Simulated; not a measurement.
# From contact to tunnelling in a linear Bi-P chain

Aim: how does the conductance of a linear Bi-P chain fall as one bond is opened?

Main program and level: unnamed code; DFT PBE, plane waves, PAW; relaxation of a chain's period, in the first sound run; inputs show where later runs differ.

## Step 1: The structure

The cell holds 2 atoms: 1 Bi and 1 P. Cell: a = 7.500 Å, b = 7.500 Å, c = 4.947 Å, α = 90.0°, β = 90.0°, γ = 90.0°. Vacuum lies along a and b. The structure's axis is c.

## Step 2: Relaxation of atoms and period

Band widths follow the bond lengths, so the chain is relaxed first. The atoms and the third cell vector are free; the box across stays fixed as vacuum. Moments are seeded so that a magnetic state can form if it lies lower. A Fermi-Dirac smearing is set since the result may be a metal. The pressure printed is a third of the stress's trace over the whole box, vacuum included; only the stress along the axis is relaxed.

File input.yaml:

```yaml
crystal:
  lattice:
    - [7.5, 0.0, 0.0]
    - [0.0, 7.5, 0.0]
    - [0.0, 0.0, 4.947]
  atoms:
    - { symbol: Bi, position: [0.5, 0.5, 0.0], spin: 0.5 }
    - { symbol: P, position: [0.5, 0.5, 0.5] }
magnetization:
  spin_polarized: true
kpoints:
  mp_grid: { grid: [1, 1, 17] }
scf:
  occupations: { method: fermi_dirac, width: 0.05 }
hamiltonian:
  xc: pbe
relax:
  cell: { fix: [a, b, alpha, beta, gamma] }
  max_steps: 60
```

Launch:

```
$ dft run input.yaml --threads 4 --pin off --max-ram 8192MiB --backend cpu --events-out ev --progress --plain --runs-dir out
```

Numbers of over 12 decimals in the logs are rounded to 6 here.

What it wrote:

```text
Engine: dft, x86_64-unknown-linux-gnu
Pseudopotentials: kind: paw
Pseudopotential: Bi, paw, valence charge 15, recommended cutoff 420 eV (normal), Bi.paw
Pseudopotential: P, paw, valence charge 5, recommended cutoff 420 eV (normal), P.paw
Functional definition: PBE
  parameter kappa = 0.804
  parameter beta = 0.066725
  exchange = pbe_x(kappa = kappa, mu = beta*pi^2/3)
  correlation = pbe_c(beta = beta)
Crystal: 2 atoms, lattice volume = 278.269 Å³
Basis set: ecut = 420 eV, 5433 PW (Γ), exchange–correlation on 108×108×72 points (8 copies of the dense FFT grid, shifted against one another)
Bands: 15, of which v1, the nominal top of the filled ones, is band 10 counted from 1 (9 counted from 0)
Symmetry: 16 space group operations
Space group: P4/mmm (ITA 123), of the structure as read, at distance tolerance 6.5e-5 Å
Magnetic group: BNS 123.339 (UNI 999), of the structure as read, at distance tolerance 6.5e-5 Å
k-points: 9 of 17
Non-local potential: Bi, projectors of the file, l = 0: 2, l = 1: 2, l = 2: 2, l = 3: 2
Non-local potential: P, projectors of the file, l = 0: 2, l = 1: 2, l = 2: 2
PAW form: soft (Blöchl's): semilocal exchange-correlation on the pseudo side does not see the compensation charge
PAW one-centre angular grid: Bi, 590 points (default); XC on 64 Gauss nodes
PAW one-centre angular grid: P, 110 points (default); XC on 64 Gauss nodes
Initial density: superposition of atomic densities (neutral atoms: chi_scale 0, normalization atom)
Starting moments: Σ|m| = 0.5 μB on 1 of 2 sites
Initial wavefunctions: pseudopotential atomic-orbital guess
Functional: x = pbe(κ = 0.804, μ = 0.219515), c = pbe(β = 0.066725)
SCF iter   1: F=—  HF=-13150.170241 eV  |F-HF|=—  |Δ(HF+E_count)|=         —  Δρ=1.12e-2 (↑1.12e-2 ↓9.77e-3)  dr2=2.78e0  dr2_m=9.08e-2  M=0.120 μB ∫|m|=0.148 μB  β_m=0.30  ethr=3.10e-3  ⟨swp⟩=7.2  Hψ=1712  notcnv=0
preconditioner: auto → LDOS  [metal: Δε(μ)=0.088 eV  Ē_g=6.538 eV  σ=0.050 eV  W_gap=0.41  n_scr=30 (ndim 8)  ℏωp=6.0 eV  f_vac=0.610  D(μ)=2.31/eV (n_scr^D=8)]
spin=Collinear: LDOS preconditioning applied to the charge; magnetization (m = ρ↑ − ρ↓) channel mixes plain (no charge-response kernel on spin).
SCF iter   2: F=—  HF=-13149.752990 eV  |F-HF|=—  |Δ(HF+E_count)|=   4.17e-1  Δρ=7.00e-3 (↑7.00e-3 ↓6.04e-3)  dr2=8.74e-1  dr2_m=4.65e-2  M=0.072 μB ∫|m|=0.109 μB  β_m=0.30  ethr=3.10e-3  ⟨swp⟩=2.3  Hψ=503  notcnv=0  defer=8
preconditioner: auto → Resta (q_TF=auto, 1.759 Å⁻¹)  ε∞=1.8  [insulator: Δε(μ)=0.159 eV  Ē_g=6.733 eV  σ=0.050 eV  W_gap=0.66  n_scr=30 (ndim 8)  ℏωp=6.2 eV  f_vac=0.620  D(μ)=1.72/eV (n_scr^D=4)  ε∞_Penn≈1.8  vacuum switching on, ρ_ref=3.3e-3 e/Å³]
spin=Collinear: Resta preconditioning applied to the charge; magnetization (m = ρ↑ − ρ↓) channel mixes plain (no charge-response kernel on spin).
SCF iter   3: F=—  HF=-13149.605894 eV  |F-HF|=—  |Δ(HF+E_count)|=   1.47e-1  Δρ=3.82e-3 (↑3.66e-3 ↓3.82e-3)  dr2=6.48e-2  dr2_m=2.28e-2  M=0.089 μB ∫|m|=0.096 μB  β_m=0.30  ethr=3.10e-3  ⟨swp⟩=2.4  Hψ=414  notcnv=0  defer=8
SCF iter   4: F=—  HF=-13149.620180 eV  |F-HF|=—  |Δ(HF+E_count)|=   1.43e-2  Δρ=2.79e-3 (↑2.79e-3 ↓2.42e-3)  dr2=8.18e-2  dr2_m=1.16e-2  M=0.073 μB ∫|m|=0.087 μB  β_m=0.30  ethr=3.24e-4  ⟨swp⟩=2.6  Hψ=447  notcnv=0  defer=8
SCF iter   5: F=—  HF=-13149.608986 eV  |F-HF|=—  |Δ(HF+E_count)|=   1.12e-2  Δρ=1.59e-3 (↑1.48e-3 ↓1.59e-3)  dr2=7.38e-4  dr2_m=5.85e-3  M=0.072 μB ∫|m|=0.079 μB  β_m=0.30  ethr=3.24e-4  ⟨swp⟩=2.3  Hψ=425  notcnv=0  defer=8
SCF iter   6: F=—  HF=-13149.609796 eV  |F-HF|=—  |Δ(HF+E_count)|=   8.11e-4  Δρ=1.14e-3 (↑1.06e-3 ↓1.14e-3)  dr2=4.22e-4  dr2_m=2.99e-3  M=0.064 μB ∫|m|=0.070 μB  β_m=0.30  ethr=3.69e-6  ⟨swp⟩=2.1  Hψ=404  notcnv=0  defer=8
SCF iter   7: F=—  HF=-13149.610255 eV  |F-HF|=—  |Δ(HF+E_count)|=   4.59e-4  Δρ=7.99e-4 (↑7.99e-4 ↓7.60e-4)  dr2=8.02e-5  dr2_m=1.54e-3  M=0.057 μB ∫|m|=0.063 μB  β_m=0.30  ethr=2.11e-6  ⟨swp⟩=2.2  Hψ=382  notcnv=0  defer=8
Mixer restart at iter 7: flushing history
spin-set hold released at iteration 7 (site moments contracting): the magnetisation degrees of freedom join the quasi-Newton model from the next iteration; the mixer history was flushed
SCF iter   8: F=—  HF=-13149.610443 eV  |F-HF|=—  |Δ(HF+E_count)|=   1.88e-4  Δρ=5.67e-4 (↑5.67e-4 ↓5.59e-4)  dr2=1.27e-5  dr2_m=8.06e-4  M=0.051 μB ∫|m|=0.057 μB  β_m=0.65  ethr=4.01e-7  ⟨swp⟩=1.6  Hψ=291  notcnv=0  defer=8
SCF iter   9: F=—  HF=-13149.610989 eV  |F-HF|=—  |Δ(HF+E_count)|=   5.46e-4  Δρ=1.99e-4 (↑1.99e-4 ↓1.26e-4)  dr2=6.81e-4  dr2_m=2.10e-5  M=0.031 μB ∫|m|=0.034 μB  β_m=0.49  ethr=6.37e-8  ⟨swp⟩=3.3  Hψ=558  notcnv=0  defer=8
SCF iter  10: F=—  HF=-13149.610895 eV  |F-HF|=—  |Δ(HF+E_count)|=   9.38e-5  Δρ=7.82e-5 (↑7.82e-5 ↓7.65e-5)  dr2=6.27e-7  dr2_m=1.52e-5  M=0.028 μB ∫|m|=0.031 μB  β_m=0.74  ethr=6.37e-8  ⟨swp⟩=3.0  Hψ=499  notcnv=0  defer=8
SCF iter  11: F=—  HF=-13149.610985 eV  |F-HF|=—  |Δ(HF+E_count)|=   9.04e-5  Δρ=4.89e-5 (↑4.82e-5 ↓4.89e-5)  dr2=8.11e-8  dr2_m=6.00e-6  M=0.018 μB ∫|m|=0.020 μB  β_m=0.87  ethr=3.13e-9  ⟨swp⟩=3.7  Hψ=591  notcnv=0  defer=8
SCF iter  12: F=—  HF=-13149.611031 eV  |F-HF|=—  |Δ(HF+E_count)|=   4.58e-5  Δρ=8.59e-6 (↑8.59e-6 ↓7.36e-6)  dr2=1.00e-7  dr2_m=1.33e-7  M=0.003 μB ∫|m|=0.003 μB  β_m=0.82  ethr=4.06e-10  ⟨swp⟩=6.9  Hψ=1211  notcnv=0
SCF iter  13: F=—  HF=-13149.611032 eV  |F-HF|=—  |Δ(HF+E_count)|=   9.15e-7  Δρ=2.30e-6 (↑2.30e-6 ↓2.02e-6)  dr2=8.39e-9  dr2_m=1.09e-8  M=0.001 μB ∫|m|=0.001 μB  β_m=0.91  ethr=4.06e-10  ⟨swp⟩=3.3  Hψ=1127  notcnv=0
SCF iter  14: F=—  HF=-13149.611032 eV  |F-HF|=—  |Δ(HF+E_count)|=   4.28e-8  Δρ=9.96e-7 (↑7.46e-7 ↓9.96e-7)  dr2=1.84e-9  dr2_m=1.71e-9  M=0.000 μB ∫|m|=0.000 μB  β_m=0.93  ethr=4.19e-11  ⟨swp⟩=4.6  Hψ=820  notcnv=0
SCF iter  15: F=—  HF=-13149.611032 eV  |F-HF|=—  |Δ(HF+E_count)|=   2.38e-9  Δρ=4.41e-7 (↑4.41e-7 ↓3.72e-7)  dr2=3.72e-11  dr2_m=4.21e-10  M=-0.000 μB ∫|m|=0.000 μB  β_m=0.96  ethr=9.21e-12  ⟨swp⟩=3.9  Hψ=693  notcnv=0
SCF iter  16: F=-13149.611032 eV  HF=-13149.611032 eV  |F-HF|=1.64e-11  |Δ(HF+E_count)|=   2.05e-9  Δρ=8.65e-8 (↑7.37e-8 ↓8.65e-8)  dr2=8.87e-12  dr2_m=1.56e-11  M=0.000 μB ∫|m|=0.000 μB  ethr=1.00e-12  ⟨swp⟩=3.4  Hψ=625  notcnv=0
[...]
SCF iter   5: F=-13149.634407 eV  HF=-13149.634407 eV  |F-HF|=5.32e-8  |Δ(HF+E_count)|=   2.62e-7  Δρ=3.03e-6 (↑3.03e-6 ↓2.50e-6)  dr2=8.92e-8  dr2_m=1.80e-9  M=-0.000 μB ∫|m|=0.000 μB  β_m=0.81  ethr=1.00e-9  ⟨swp⟩=5.1  Hψ=938  notcnv=0
iter 6 did not close the SCF: its close was put off for a magnetic moment that had not settled (scf_convergence_deferred on its scf_iter line)
SCF iter   6: F=-13149.634407 eV  HF=-13149.634407 eV  |F-HF|=4.11e-9  |Δ(HF+E_count)|=   1.52e-8  Δρ=5.92e-7 (↑5.92e-7 ↓3.84e-7)  dr2=5.11e-9  dr2_m=1.42e-10  M=-0.000 μB ∫|m|=0.000 μB  β_m=0.80  ethr=4.46e-10  ⟨swp⟩=3.0  Hψ=911  notcnv=0
iter 7 did not close the SCF: its close was put off for a magnetic moment that had not settled (scf_convergence_deferred on its scf_iter line)
SCF iter   7: F=-13149.634407 eV  HF=-13149.634407 eV  |F-HF|=4.55e-11  |Δ(HF+E_count)|=  6.48e-10  Δρ=2.33e-7 (↑2.33e-7 ↓1.70e-7)  dr2=2.50e-10  dr2_m=7.40e-11  M=-0.000 μB ∫|m|=0.000 μB  β_m=0.90  ethr=2.56e-11  ⟨swp⟩=1.4  Hψ=688  notcnv=0
SCF iter   8: F=-13149.634407 eV  HF=-13149.634407 eV  |F-HF|=6.18e-11  |Δ(HF+E_count)|=  3.02e-10  Δρ=1.12e-7 (↑1.12e-7 ↓1.01e-7)  dr2=4.24e-12  dr2_m=2.92e-11  M=-0.000 μB ∫|m|=0.000 μB  ethr=1.25e-12  ⟨swp⟩=1.0  Hψ=818  notcnv=0
the starting moments were not kept: the SCF closed with an absolute magnetisation of 4.8e-5 μB, where they sum to 0.5 μB in size (1 site). That is at most 0.1 of that sum. Measured as dr2_m measures the in/out step, that magnetisation stands 1.4e-10 eV from none, at or under the dr2_threshold of 2.0e-7 eV: it is no larger than a step whose dr2_m would equal this threshold.
SCF 3 converged in 8 iterations: F = -13149.634407 eV  dr2 = 4.24e-12
relax step   3: F+E_penalty+E_count = -13149.63440666 eV  Δ(F+E_penalty+E_count) = -2.060e-3 eV  max|allowed force component| = 1.069e-28 eV/Å  Δτ_max = 0.0000 Å  P = +0.089 GPa  Ω = 284.968 Å³  energy of the carried Pulay correction = -3.017e-4 eV  fix = [a, b, alpha, beta, gamma]  reactions: a +0.177, b +0.177 GPa  (8 SCF iters, dr2 threshold 2.00e-7 eV, accepted)
[...]
relax step   4: F+E_penalty+E_count = -13149.63453542 eV  Δ(F+E_penalty+E_count) = -1.288e-4 eV  max|allowed force component| = 9.032e-29 eV/Å  Δτ_max = 0.0000 Å  P = +0.119 GPa  Ω = 284.547 Å³  energy of the carried Pulay correction = -2.828e-4 eV  fix = [a, b, alpha, beta, gamma]  reactions: a +0.177, b +0.177 GPa  (5 SCF iters, dr2 threshold 1.93e-8 eV, accepted)
Initial wavefunctions: pseudopotential atomic-orbital guess (no wavefunctions were taken with the density)
iter 1 solved again at ethr=1.82e-7 eV; its pass at ethr=3.10e-3 eV (dr2=3.64e-5 eV) is discarded
SCF iter   1: F=—  HF=-13149.633734 eV  |F-HF|=—  |Δ(HF+E_count)|=         —  Δρ=3.33e-5 (↑3.33e-5 ↓3.33e-5)  dr2=4.10e-7  dr2_m=1.69e-11  M=0.000 μB ∫|m|=0.000 μB  β_m=0.30  ethr=1.82e-7  ⟨swp⟩=4.1  Hψ=2654  notcnv=0
preconditioner: auto → Resta (q_TF=auto, 1.753 Å⁻¹)  ε∞=1.9  [insulator: Δε(μ)=0.219 eV  Ē_g=6.611 eV  σ=0.050 eV  W_gap=0.80  n_scr=30 (ndim 8)  ℏωp=6.2 eV  f_vac=0.633  D(μ)=1.39/eV (n_scr^D=4)  ε∞_Penn≈1.9  vacuum switching on, ρ_ref=3.2e-3 e/Å³]
spin=Collinear: Resta preconditioning applied to the charge; magnetization (m = ρ↑ − ρ↓) channel mixes plain (no charge-response kernel on spin).
SCF iter   2: F=—  HF=-13149.634206 eV  |F-HF|=—  |Δ(HF+E_count)|=   4.72e-4  Δρ=2.33e-5 (↑2.33e-5 ↓2.33e-5)  dr2=1.83e-7  dr2_m=9.39e-12  M=0.000 μB ∫|m|=0.000 μB  β_m=0.57  ethr=2.05e-9  ⟨swp⟩=2.4  Hψ=410  notcnv=0
SCF iter   3: F=—  HF=-13149.634789 eV  |F-HF|=—  |Δ(HF+E_count)|=   5.83e-4  Δρ=4.44e-6 (↑4.44e-6 ↓4.44e-6)  dr2=1.28e-7  dr2_m=1.78e-12  M=0.000 μB ∫|m|=0.000 μB  β_m=0.46  ethr=9.14e-10  ⟨swp⟩=3.0  Hψ=417  notcnv=0
SCF iter   4: F=—  HF=-13149.634805 eV  |F-HF|=—  |Δ(HF+E_count)|=   1.61e-5  Δρ=1.12e-6 (↑1.12e-6 ↓1.12e-6)  dr2=2.52e-9  dr2_m=7.01e-13  M=0.000 μB ∫|m|=0.000 μB  β_m=0.55  ethr=6.39e-10  ⟨swp⟩=2.0  Hψ=328  notcnv=0
SCF iter   5: F=—  HF=-13149.634806 eV  |F-HF|=—  |Δ(HF+E_count)|=   1.14e-6  Δρ=2.31e-7 (↑2.31e-7 ↓2.24e-7)  dr2=2.93e-10  dr2_m=2.83e-13  M=0.000 μB ∫|m|=0.000 μB  β_m=0.66  ethr=1.26e-11  ⟨swp⟩=3.2  Hψ=495  notcnv=0
SCF iter   6: F=—  HF=-13149.634813 eV  |F-HF|=—  |Δ(HF+E_count)|=   6.74e-6  Δρ=6.29e-8 (↑6.29e-8 ↓5.91e-8)  dr2=8.40e-11  dr2_m=6.31e-14  M=0.000 μB ∫|m|=0.000 μB  β_m=0.69  ethr=1.47e-12  ⟨swp⟩=3.2  Hψ=566  notcnv=0
SCF iter   7: F=-13149.634813 eV  HF=-13149.634813 eV  |F-HF|=2.33e-10  |Δ(HF+E_count)|=  2.18e-10  Δρ=2.73e-8 (↑2.73e-8 ↓2.56e-8)  dr2=1.00e-11  dr2_m=4.17e-14  M=0.000 μB ∫|m|=0.000 μB  ethr=1.00e-12  ⟨swp⟩=6.0  Hψ=1263  notcnv=0
the starting moments were not kept: the SCF closed with an absolute magnetisation of 1.7e-6 μB, where they sum to 0.5 μB in size (1 site). That is at most 0.1 of that sum. Measured as dr2_m measures the in/out step, that magnetisation stands 1.9e-13 eV from none, at or under the dr2_threshold of 2.0e-11 eV: it is no larger than a step whose dr2_m would equal this threshold.
SCF 5 converged in 7 iterations: F = -13149.634813 eV  dr2 = 1.00e-11
relax step   5: F+E_penalty+E_count = -13149.63481317 eV  Δ(F+E_penalty+E_count) = -2.777e-4 eV  max|allowed force component| = 4.063e-29 eV/Å  Δτ_max = 0.0000 Å  P = +0.119 GPa  Ω = 284.547 Å³  fix = [a, b, alpha, beta, gamma]  reactions: a +0.177, b +0.177 GPa  stress off target by 3.22e-3 GPa on what of the cell is left free  SCF on the basis re-selected at this cell (its energy is not comparable with the rows above)  (7 SCF iters)
basis re-selected at this cell: Δ(F+E_penalty+E_count) = -2.777e-4 eV, ΔP = -0.000 GPa vs the last step (what re-selecting the basis moved, of the pressure what is left beyond the Pulay correction that the steps carried, after the strain that the cell walked since its last selection, with what the two solves' SCF thresholds leave and, on support functions, any second-order correction that the steps lacked; it is no m [...]
SCF converged after 7 iterations
Magnetization: 0.0000 μB (10.0000 up, 10.0000 down)
Absolute magnetization: 0.0000 μB (∫|ρ↑−ρ↓|, with the PAW one-centre terms)
Spin contamination: 0.0000 ħ² per cell (⟨S²⟩ above its minimum at these occupations)
Per-site moments (μB) at R_I (Å): [(2.3484081000371917e-7, 1.043339), (-4.184027715130906e-7, 1.043339)]
Free energy (F): -13149.634813 eV
Harris-Foulkes:  -13149.634813 eV  (|F-HF|=2.33e-10)
Internal energy: -13149.621501 eV  (E = F + TS)
E sigma→0 (E₀):  -13149.628157 eV
Entropy (-TS):   -0.013312 eV (-6.656 meV/atom)
Fermi energy:    -2.233562 eV
--- Per-component energies (eV) ---
  E_band       = -320.140524
  E_kinetic    = 368.201726
  E_local      = -3384.173771  (includes V_loc(G=0)·N_el)
  E_nonlocal   = 594.201548
  E_hartree    = 1297.618845
  E_xc         = -209.035885
  E_vxc        = -199.830635  (∫ρ·V_xc dr)
  E_paw        = -11232.639458  (= ΣΔE_a)
  E_vpaw       = -293.776690  (= ΣTr[D̂ρ^β])
  E_aug_tail   = -0.000434  (compensation charges beyond the density's cutoff)
  E_ewald      = -583.794074
  E_smearing   = -0.013312  (= −TS)
  E_closure    = 0.000000  (closes the sum)
  Σ components = -13149.634813   (vs F -13149.634813, Δ=0.00e0)
--- Forces (eV/Å), atoms counted from 1 ---
  atom   1  Bi     0.00000000    -0.00000000     0.00000000
  atom   2  P      0.00000000    -0.00000000     0.00000000
  max |Σ_I F_I| component: 9.55e-29 eV/Å
--- Stress (GPa, compression-positive) ---
        0.177157       0.000000       0.000000
        0.000000       0.177157       0.000000
        0.000000       0.000000       0.003223
  P = ⅓ Tr σ = 0.1192 GPa (1.192 kbar)
--- Relaxed structure (4 steps of the walk, 4 accepted, 1 SCFs on fresh bases) ---
  F+E_penalty+E_count = -13149.63481317 eV   max|allowed force component| = 4.063e-29 eV/Å   (the final SCF, on the basis selected at the relaxed cell)
  cell:  # Å, volume = 284.5469 Å³
    - [7.5, 0.0, 0.0]
    - [0.0, 7.5, 0.0]
    - [0.0, 0.0, 5.058612]
  atoms:
    - { symbol: Bi, position: [0.5, 0.5, 0.0] }
    - { symbol: P, position: [0.5, 0.5, 0.5] }
```

It took 6.1 s on 4 threads of Intel Xeon 6975P-C (Granite Rapids), shared host; peak memory 0.64 GiB.

Relaxation path:

```tsv
step	energy less that of the first step (eV)	largest force component (eV/Å)	pressure (GPa)	volume (Å³)
1	0.0000	0.0000	0.50	278.27
2	-0.0213	0.0000	0.25	282.70
3	-0.0234	0.0000	0.09	284.97
4	-0.0235	0.0000	0.12	284.55
5*	-0.0238	0.0000	0.12	284.55
```

Relaxation steps marked * repeat the geometry before them on a plane-wave basis chosen anew for their cell, so energy and pressure can jump there.

Forces are held to the 16 operations that the run works with; a distortion that breaks them can't arise in this run.

```tsv
cell as run	before	after	change
c (Å)	4.947	5.059	+2.3 %
```

Final coordinates:

```xyz
2
Lattice="7.5000 0.0000 0.0000 0.0000 7.5000 0.0000 0.0000 0.0000 5.0586" Properties=species:S:1:pos:R:3
Bi    3.7500    3.7500    0.0000
P     3.7500    3.7500    2.5293
```

Numbers from this step:

```yaml
energy_at_zero_smearing: -13149.6282 eV
cell_length_along_the_wire: 5.059 Å
```

The cell's length comes to 5.059 Å with no moment.

## Step 3: Bands of the perfect wire

This step: DFT PBE, plane waves, PAW; channels and complex bands of a perfect chain.

At the relaxed period the Bloch states of the perfect chain are found at each energy: those that move forward count the open channels, and those that decay describe how a disturbance dies away inside the wire itself. An energy step of 0.035 eV is under the 0.039 eV that the program asks for its thermal average at 300 K.

File input.yaml:

```yaml
crystal:
  lattice:
    - [7.5, 0.0, 0.0]
    - [0.0, 7.5, 0.0]
    - [0.0, 0.0, 5.0586115688]
  atoms:
    - { symbol: Bi, position: [0.5, 0.5, 0.0] }
    - { symbol: P, position: [0.5, 0.5, 0.5] }
kpoints:
  mp_grid: { grid: [1, 1, 16] }
scf:
  occupations: { method: fermi_dirac, width: 0.05 }
hamiltonian:
  xc: pbe
output:
  transmission:
    e_range: [-2, 2]
    de: 0.035
    kmesh: [1, 1]
    reduced_basis: true
    leads: [[0, 0]]
```

What it wrote:

```text
[...]
Crystal: 2 atoms, lattice volume = 284.547 Å³
Basis set: ecut = 420 eV, 5577 PW (Γ)
Bands: 14, of which v1, the nominal top of the filled ones, is band 10 counted from 1 (9 counted from 0)
Symmetry: 16 space group operations
[...]
k-points: 9 of 16
[...]
SCF iter   1: F=—  HF=-13149.635607 eV  |F-HF|=—  |Δ(HF+E_count)|=         —  Δρ=1.78e-3  dr2=1.26e-2  ethr=1.77e-3  ⟨swp⟩=6.9  Hψ=803  notcnv=0
[...]
SCF iter   6: F=-13149.635929 eV  HF=-13149.635929 eV  |F-HF|=5.44e-9  |Δ(HF+E_count)|=   3.60e-7  Δρ=1.13e-6  dr2=5.11e-9  ethr=5.00e-10  ⟨swp⟩=6.0  Hψ=485  notcnv=0
SCF 1 converged in 6 iterations: F = -13149.635929 eV  dr2 = 5.11e-9
[...]
transmission: 7 of 42 steps passed
transmission: 14 of 42 steps passed
[...]
transmission: 42 of 42 steps passed
SCF converged after 6 iterations
Free energy (F): -13149.635929 eV
[...]
Internal energy: -13149.619117 eV  (E = F + TS)
E sigma→0 (E₀):  -13149.627523 eV
Entropy (-TS):   -0.016812 eV (-8.406 meV/atom)
Fermi energy:    -2.253490 eV
[...]
--- Band table (eV; the first three rows and the last of 9) ---
  k-point 0: bands = [... 6 lower, -8.7542, -6.7459, -4.1911, -4.1911, -0.0840, -0.0840, 1.0118, 2.6072]
  k-point 1: bands = [... 6 lower, -9.0059, -6.4440, -4.1672, -4.1672, -0.1694, -0.1694, 1.0341, 2.6295]
  k-point 2: bands = [... 6 lower, -9.5291, -5.7706, -4.0955, -4.0955, -0.4034, -0.4034, 1.1009, 2.6963]
  k-point 8: bands = [... 6 lower, -12.1432, -2.8757, -2.8757, -2.5396, -2.5396, -0.4822, 0.7935, 2.4684]
--- Transmission ---
  basis      : 497 plane waves across, 7 finite elements along
  points     : 1, standing for a mesh of 1 x 1
  filling    : by the input's occupations and mesh, since the crystals that have channels conduct as metals do. If one of these is a semiconductor, that mesh has misplaced its level
  energies   : 115 from -2.000000 to 1.990000 eV about the Fermi level, 0.035000 eV apart; the leads are filled to 0.000000 eV, and channels, transmission and decay are at -0.005000 eV
  crystal 0  : Bi1P1, at the sites [0, 0], period 5.0586 Å: whole cells are its period
    offset         : up to 0.0000 Å between an atom of the period and one for which it stands
    filled         : 17.5 meV over the level at which it is neutral
    channels       : 3.000000e0 a spin
    conductance    : 4.1323e14 S/m² at 300 K; may be off by some 0.0 % by where its bands' edges are placed, 0.0 % from the distance to neutral
```

Elapsed: 8.7 s, on 4 threads; peak memory 0.61 GiB.

Numbers from this step:

```
energy at zero smearing                                  : -13149.6275 eV
channels at the energy nearest the Fermi level, one spin : 3
conductance of the lead as this run defines it           : 3.000 G₀
band gap                                                 : 0 eV
```

Open channels of the lead, one spin against energy, zero at the Fermi level:

```tsv
energy (eV)	open channels of the lead, one spin
-2.000	1
-1.790	3
-1.615	3
-1.405	3
-1.195	3
-0.985	3
-0.810	3
-0.600	1
-0.390	1
-0.215	3
-0.005	3
0.205	3
0.415	3
0.590	3
0.800	3
1.010	3
1.185	3
1.395	3
1.605	3
1.815	2
```

The slowest values at each energy, most degenerate partners merged, listed up to 1.5 1/Å. Table of Im kz of the slowest decaying states by energy, zero at the Fermi level:

```tsv
energy (eV)	decay 1 (Å⁻¹)	decay 2 (Å⁻¹)	decay 3 (Å⁻¹)	decay 4 (Å⁻¹)
-2.0000	0.125	1.20	1.36	1.47
-1.7550	1.17	1.34	1.45	1.49
-1.5100	1.14	1.31	1.43	1.47
-1.2650	1.11	1.29	1.41	1.44
-0.9850	1.08	1.26	1.38	1.41
-0.7400	1.04	1.23	1.36	1.39
-0.4950	0.0364	1.01	1.20	1.34
-0.2500	0.978	1.18	1.31	1.34
-0.0050	0.943	1.15	1.29	1.31
0.2400	0.907	1.12	1.26	1.28
0.4850	0.869	1.09	1.24	1.26
0.7650	0.824	1.05	1.21	1.23
1.0100	0.783	1.02	1.18	1.20
1.2550	0.739	0.987	1.16	1.17
1.5000	0.692	0.953	1.13	1.14
1.7450	0.642	0.918	1.10	1.11
```

By hand: the program gives 4.1323 × 10^14 S/m² over the cell's cross-section of 56.25 Å² = 5.625 × 10^-19 m², so one cell conducts 2.324 × 10^-4 S. Divided by G0 = 2e²/h = 7.748 × 10^-5 S this is 3.00 G0, a resistance of 4.30 kΩ.

At the computed energy nearest the Fermi level there are 3 channels a spin, and the thermal average gives 3.00 G₀.

(Part 1 of 4 ends here.)

[Logs are printed without paths, hosts, clocks, repeated set-up lines and the standing remarks that a program may print on its own settings, such as how far it seeks lower states.]

[Hosts, paths, dates, database ids (printed as entryN), source tags and the programs' standing remarks are cut or masked in the printed files.]
